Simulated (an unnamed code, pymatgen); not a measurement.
## Powder indexing, worked

A single-phase powder gives the lines below with Co Kα (mean) X-rays, λ = 1.79026 Å. It contains Fe and Mg.

The pattern is calculated, not measured: kinematic powder X-ray diffraction, neutral independent atoms without anomalous dispersion, Lorentz-polarisation factor of an unpolarised beam without monochromator (pymatgen; no thermal factor). Listed are lines of intensity 2 or more between 5° and 80°.

```csv
2θ (°),I
22.275,31.9
30.376,51.1
44.481,28.3
46.517,100.0
58.295,61.8
62.337,59.1
63.198,6.8
65.482,23.9
67.153,9.6
70.830,5.8
76.171,10.9
```

Find the lattice, the cell and the symmetry.

A cell with tetragonal axes accounts for every line: 1/d² = (h² + k²)/a² + l²/c². Least squares over the listed lines gives 1/a² = 0.074018 and 1/c² = 0.011642 Å⁻².

| 2θ (°) | 1/d² obs | hkl | 1/d² calc |
| --- | --- | --- | --- |
| 22.275 | 0.04657 | 002 | 0.04657 |
| 30.376 | 0.08566 | 101 | 0.08566 |
| 44.481 | 0.17879 | 103 | 0.17879 |
| 46.517 | 0.19461 | 112 | 0.19460 |
| 58.295 | 0.29607 | 200 | 0.29607 |
| 62.337 | 0.33431 | 114 | 0.33431 |
| 63.198 | 0.34264 | 202 | 0.34264 |
| 65.482 | 0.36506 | 105 | 0.36506 |
| 67.153 | 0.38173 | 211 | 0.38173 |
| 70.830 | 0.41911 | 006 | 0.41911 |
| 76.171 | 0.47486 | 213 | 0.47487 |

Cell: a = 3.6756 Å, c = 9.2681 Å; volume 125.2 Å³.

All indices obey h+k+l=2n, so the lattice is body-centred (I). The space group sets no further condition on zones or rows. Absences alone leave I4, I-4, I4/m, I422, I4mm, I-4m2, I-42m and I4/mmm; intensities must choose among them.

The lines alone don't give the cell's content. In the model, 2 formula units of MgFe4 fill the cell, 12.5 Å³ a site, density 6.57 g/cm³.

The pattern was computed from this structure, MgFe4, I4/mmm (no. 139):

```csv
site,atom,x,y,z
4e,Fe,1/2,1/2,0.1100
4d,Fe,1/2,0,1/4
2a,Mg,0,0,0
```

A made-up structure: cell and coordinates come from a PBEsol relaxation of a made-up starting structure.

What the underlying runs cost (MgFe4), all on 4 threads of Arm Neoverse V2, shared host:

| program | run | level | atoms | k-mesh | cutoff | wall time |
| --- | --- | --- | --- | --- | --- | --- |
| pymatgen | X-ray powder pattern | – | – | – | – | 1.1 s |
| unnamed code | cell relaxation | PBEsol, spin-polarised | 5 | 10×10×10 | 420 eV | 2 min |

[Logs are printed without paths, hosts, clocks, repeated set-up lines and the standing remarks that a program may print on its own settings, such as how far it seeks lower states.]

[A formula made up here can match a known compound.]
